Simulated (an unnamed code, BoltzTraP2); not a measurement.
# LuAlN2 (invented, alpha-NaFeO2 type): band edges, effective masses and transport, part 2 of 4

Aim: where do the bands of LuAlN2 (invented, alpha-NaFeO2 type) have their extrema, how heavy are electrons and holes, and what Seebeck coefficient follows?

unnamed code; DFT PBE, scalar-relativistic, plane waves, PAW.

So far, gap on the ground-state mesh (eV): step 2 (a first look on a coarse mesh) 1.11; step 3 (relaxing cell and atoms) 0.758; step 4 (relaxing cell and atoms, k-mesh 12×12×12, smearing width 0.02 eV) 0.691. The relaxed cell has a = 3.164, c = 15.260 Å (conventional setting).

## (5) Tighter thresholds

The runs that follow take small differences, which need a base closer to rest than an ordinary relaxation gives.

Input file input.yaml:

```yaml
crystal:
  lattice:
    - [1.5821895508, 0.9134777332, 5.0866159749]
    - [-1.5821895508, 0.9134777332, 5.0866159749]
    - [0.0, -1.826954956, 5.0866160665]
  atoms:
    - { symbol: Al, position: [1.0, 0.0, 0.0] }
    - { symbol: Lu, position: [0.5, 0.5, 0.5] }
    - { symbol: "N", position: [0.2594544134, 0.2594544134, 0.2594544134] }
    - { symbol: "N", position: [0.7405455866, 0.7405455866, 0.7405455866] }
kpoints:
  mp_grid: { grid: [12, 12, 12] }
hamiltonian:
  xc: pbe
scf:
  occupations: { method: fixed }
output:
  forces: true
  stress: true
  eigenvalues: true
relax:
  adjacent_minimum: "off"
  f_tol: 0.001
  max_steps: 60
  cell: { stress_tol: 0.01 }
```

The run is started by

```sh
> dft run input.yaml --threads 2 --pin off --max-ram 5120MiB --backend cpu --events-out ev --progress --plain --runs-dir out
```

Numbers of over 12 decimals in the logs are rounded to 6 here.

Log:

```text
[...]
Crystal: 4 atoms, lattice volume = 44.110 Å³
Basis set: ecut = 420 eV, 833 PW (Γ), FFT grids on a1−a3, a2−a3, a3, exchange–correlation on 48×48×80 points (8 copies of the dense FFT grid, shifted against one another)
Bands: 23, of which v1, the nominal top of the filled ones, is band 19 counted from 1 (18 counted from 0)
Symmetry: 12 space group operations
[...]
--- Relaxed structure (2 steps of the walk, 2 accepted, 1 SCFs on fresh bases) ---
[...]
cell:  # Å, volume = 44.1141 Å³
    - [1.582238, 0.913506, 5.086788]
    - [-1.582238, 0.913506, 5.086788]
    - [0, -1.827011, 5.086788]
  atoms:
    - { symbol: Al, position: [1.0, -5.551115123125783e-17, 0.0] }
    - { symbol: Lu, position: [0.500000, 0.500000, 0.5] }
    - { symbol: N, position: [0.259458, 0.259458, 0.259458] }
    - { symbol: N, position: [0.740542, 0.740542, 0.740542] }
[key lines of the parts left out:]
SCF converged after 8 iterations
Free energy (F): -16043.099535 eV
Fermi energy:    14.749912 eV
P = ⅓ Tr σ = -0.0035 GPa (-0.035 kbar)
```

It took 8.3 s on 2 threads of AMD EPYC 9R45, shared host; peak memory 0.51 GiB; 16 s of CPU time.

Little changed from the start: no atom moved by 0.005 Å and no cell edge by 0.1 %.

This step gave:

| Quantity | Value |
| --- | --- |
| pressure | -0.003515 GPa |
| direct gap on the ground-state mesh | 2.209 eV |

## (6) Band mesh and path

A mesh of 18×18×18 points at fixed density shows where the extrema lie and feeds the interpolation.

Input file input.yaml:

```yaml
crystal:
  lattice:
    - [1.582237731, 0.91350555, 5.0867876139]
    - [-1.582237731, 0.91350555, 5.0867876139]
    - [0.0, -1.8270105897, 5.0867877055]
  atoms:
    - { symbol: Al, position: [1.0, 0.0, 0.0] }
    - { symbol: Lu, position: [0.5, 0.5, 0.5] }
    - { symbol: "N", position: [0.2594583933, 0.2594583933, 0.2594583933] }
    - { symbol: "N", position: [0.7405416067, 0.7405416067, 0.7405416067] }
kpoints:
  mp_grid: { grid: [12, 12, 12] }
  band_path:
    path:
      - [[0.0, 0.0, 0.0], [0.5, 0.5, 0.5], [0.81183307, 0.18816693, 0.5]]
      - [[0.5, -0.18816693, 0.18816693], [0.5, 0.0, 0.0], [0.0, 0.0, 0.0], [0.34408346, -0.34408346, 0.0]]
      - [[0.65591654, 0.0, 0.34408346], [0.5, 0.0, 0.5], [0.0, 0.0, 0.0]]
    npoints: 8
hamiltonian:
  xc: pbe
scf:
  occupations: { method: gaussian, width: 0.01 }
  n_extra_bands: 10
output:
  eigenvalues: true
  boltztrap: { nscf_kmesh: [18, 18, 18] }
checkpoint:
  read: start.run
  write: ck
  compress: false
  write_wavefunctions: false
  write_every: 100000
```

Log:

```text
Warning: checkpoint.read: basis.xc_grid differs: saved 2, current 1 (points along each axis for each point of the dense box; where the key is left out runs that use forces, runs that use the stress, dielectric runs by a finite field, finite-displacement phonons, runs of phonons.displacement_patterns under a GGA or a meta-GGA, phonons by method: dfpt, dielectric runs by the response, runs on support functions, runs on [...]
[...]
Crystal: 4 atoms, lattice volume = 44.114 Å³
Basis set: ecut = 420 eV, 833 PW (Γ), FFT grids on a1−a3, a2−a3, a3
Bands: 29, of which v1, the nominal top of the filled ones, is band 19 counted from 1 (18 counted from 0)
Symmetry: 12 space group operations
[...]
k-points: 189 of 1728
[...]
SCF iter   6: F=-16043.099546 eV  HF=-16043.099546 eV  |F-HF|=1.82e-12  |Δ(HF+E_count)|=  1.82e-12  Δρ=2.75e-8  dr2=1.89e-13  ethr=1.00e-12  ⟨swp⟩=1.9  Hψ=13371  notcnv=0
SCF 1 converged in 6 iterations: F = -16043.099546 eV  dr2 = 1.89e-13
[...]
NSCF: frozen V_eff on 59 k-points
[...]
SCF converged after 6 iterations
Free energy (F): -16043.099546 eV
[...]
Internal energy: -16043.099546 eV  (E = F + TS)
E sigma→0 (E₀):  -16043.099546 eV
Fermi energy:    15.095337 eV
[...]
--- Band table (eV; the first three rows and the last of 189) ---
  k-point 0: bands = [... 15 lower, 12.2420, 14.2485, 14.2485, 14.7499, 17.4807, 19.0402, 19.0523, 19.0523, ... 6 higher]
  k-point 1: bands = [... 15 lower, 12.2509, 13.7314, 14.1288, 14.5685, 17.8394, 18.6793, 19.3047, 19.3182, ... 6 higher]
  k-point 2: bands = [... 15 lower, 12.2116, 12.7298, 13.9074, 14.0626, 18.1312, 18.4499, 19.9568, 20.0801, ... 6 higher]
  k-point 188: bands = [... 15 lower, 12.6261, 12.6261, 13.7549, 13.7549, 17.8182, 19.4058, 19.4058, 19.6941, ... 6 higher]
```

Run time: 7.5 s. Hardware: 2 threads; peak memory 0.59 GiB; 14 s of CPU time.

The electronic bands at the labelled points (eV, zero at the Fermi level of the run; v1 is the highest filled band, c1 the lowest empty one):

```
     point     v4     v3     v2     v1    c1    c2    c3    c4
         Γ  -2.85  -0.85  -0.85  -0.34  2.38  3.94  3.96  3.96
   halfway  -2.69  -1.64  -1.07  -1.07  3.09  3.57  4.15  4.15
         T  -2.47  -2.47  -1.34  -1.34  2.72  4.31  4.31  4.60
   halfway  -3.11  -2.65  -2.03  -1.41  2.73  2.96  5.14  5.93
        H2  -3.71  -3.65  -2.13  -1.77  3.43  4.31  6.12  6.17
jump to H0  -3.71  -3.65  -2.13  -1.77  3.43  4.31  6.12  6.17
   halfway  -3.69  -3.55  -2.45  -1.94  3.18  5.19  5.83  6.50
         L  -3.72  -3.71  -1.78  -1.32  1.93  5.36  6.84  7.70
   halfway  -3.22  -3.06  -1.66  -1.32  2.57  4.03  5.58  5.76
         Γ  -2.85  -0.85  -0.85  -0.34  2.38  3.94  3.96  3.96
   halfway  -3.62  -2.58  -2.38  -1.97  3.47  3.76  5.08  6.57
        S0  -3.74  -3.65  -2.32  -1.76  3.50  4.65  5.59  6.28
jump to S2  -3.74  -3.65  -2.32  -1.76  3.50  4.65  5.59  6.28
   halfway  -3.47  -3.39  -2.37  -1.46  1.46  5.32  5.35  7.07
         F  -2.74  -2.71  -2.45  -1.86  0.35  4.50  5.67  7.61
   halfway  -3.44  -2.92  -1.55  -1.44  2.55  3.80  5.51  6.11
         Γ  -2.85  -0.85  -0.85  -0.34  2.38  3.94  3.96  3.96
```

The path shows an indirect gap of 0.69 eV (valence top at Γ, conduction bottom at F). The least direct gap is 2.21 eV.

## (7) Effective masses

Central differences along 13 directions give the curvature at each extremum. Two step lengths are used, which the caption names.

input.yaml, the sections that differ from step 6:

```yaml
kpoints:
  mp_grid: { grid: [12, 12, 12] }
output:
  eigenvalues: true
  eigenstates:
    kpoints:
      - [0.0, -0.5, -0.5]
      - [0.002014568, -0.502014568, -0.5]
      - [0.001163111, -0.498836889, -0.502326222]
      - [0.006476699, -0.493523301, -0.493523301]
      - [0.002246958, -0.50060207, -0.501644887]
      - [0.00060207, -0.502246958, -0.498355113]
      - [0.006004232, -0.496844797, -0.495420282]
      - [-0.003155203, -0.506004232, -0.504579718]
      [... 98 more points cut here ...]
# crystal, hamiltonian, scf, checkpoint: as in step 6
```

Log:

```text
[...]
Crystal: 4 atoms, lattice volume = 44.114 Å³
Basis set: ecut = 420 eV, 833 PW (Γ), FFT grids on a1−a3, a2−a3, a3
Bands: 29, of which v1, the nominal top of the filled ones, is band 19 counted from 1 (18 counted from 0)
Symmetry: 12 space group operations
[...]
k-points: 189 of 1728
[...]
SCF iter   6: F=-16043.099546 eV  HF=-16043.099546 eV  |F-HF|=1.82e-12  |Δ(HF+E_count)|=  1.82e-12  Δρ=2.75e-8  dr2=1.89e-13  ethr=1.00e-12  ⟨swp⟩=1.9  Hψ=13371  notcnv=0
SCF 1 converged in 6 iterations: F = -16043.099546 eV  dr2 = 1.89e-13
[...]
SCF converged after 6 iterations
Free energy (F): -16043.099546 eV
[...]
Internal energy: -16043.099546 eV  (E = F + TS)
E sigma→0 (E₀):  -16043.099546 eV
Fermi energy:    15.095337 eV
[...]
--- Band table (eV; the first three rows and the last of 189) ---
  k-point 0: bands = [... 15 lower, 12.2420, 14.2485, 14.2485, 14.7499, 17.4807, 19.0402, 19.0523, 19.0523, ... 6 higher]
  k-point 1: bands = [... 15 lower, 12.2509, 13.7314, 14.1288, 14.5685, 17.8394, 18.6793, 19.3047, 19.3182, ... 6 higher]
  k-point 2: bands = [... 15 lower, 12.2116, 12.7298, 13.9074, 14.0626, 18.1312, 18.4499, 19.9568, 20.0801, ... 6 higher]
  k-point 188: bands = [... 15 lower, 12.6261, 12.6261, 13.7549, 13.7549, 17.8182, 19.4058, 19.4058, 19.6941, ... 6 higher]
```

The job ended after 3.4 s (2 threads; peak memory 0.5 GiB; 6.4 s of CPU time).

Numbers from this step:

* gap: 0.691 eV
* least direct gap at the extrema: 2.208 eV

Principal masses from central differences at 0.008 and 0.03 1/Å; none where several bands meet, where no mass tensor could be fitted or where the gap at the point is too small for a parabola. Band extrema:

```
      band  point  k1    k2    k3  valleys in the zone  degeneracy  E - E_VBM (eV)  direct gap there (eV)  m1 (m_e)  m2 (m_e)  m3 (m_e)  DOS mass of one valley (m_e)  conductivity mass (m_e)  non-parabolicity (1/eV)
conduction      F   0  -0.5  -0.5                    3           1           0.691                  2.208     0.194     0.238      1.22                         0.383                    0.295                        -
   valence      Γ   0     0     0                    1           1               0                  2.731      0.19     0.858      0.86                         0.519                    0.395                        -
```

Cartesian directions of the cell. Directional masses, by row:

```
      band  point  branch from the edge  offset from the edge (eV)  m along 100 (m_e)  m along 010 (m_e)  m along 001 (m_e)  m along 110 (m_e)  m along 101 (m_e)  m along 011 (m_e)  m along 111 (m_e)
conduction      F                     1                          0               0.36              0.269              0.273              0.412              0.693              0.375               1.03
   valence      Γ                     1                          0              0.857              0.855              0.189              0.856              0.311              0.311              0.395
```

Band alignment, in eV, zero at the valence-band maximum:

```
              energy (eV)
conduction F         0.69
   valence Γ         0.00
```

The refined gap is 0.691 eV, within a few meV of the value on the ground-state mesh. Spin–orbit coupling is left out, and with these heavy atoms it can move the edges and change the masses.

(Part 2 of 4 ends here.)

[Launcher and loader lines and one remark on files are left out of these logs.]

[Logs are printed without paths, hosts, clocks, repeated set-up lines and the standing remarks that a program may print on its own settings, such as how far it seeks lower states.]

[Hosts, paths, dates, database ids (printed as entryN), source tags and the programs' standing remarks are cut or masked in the printed files.]
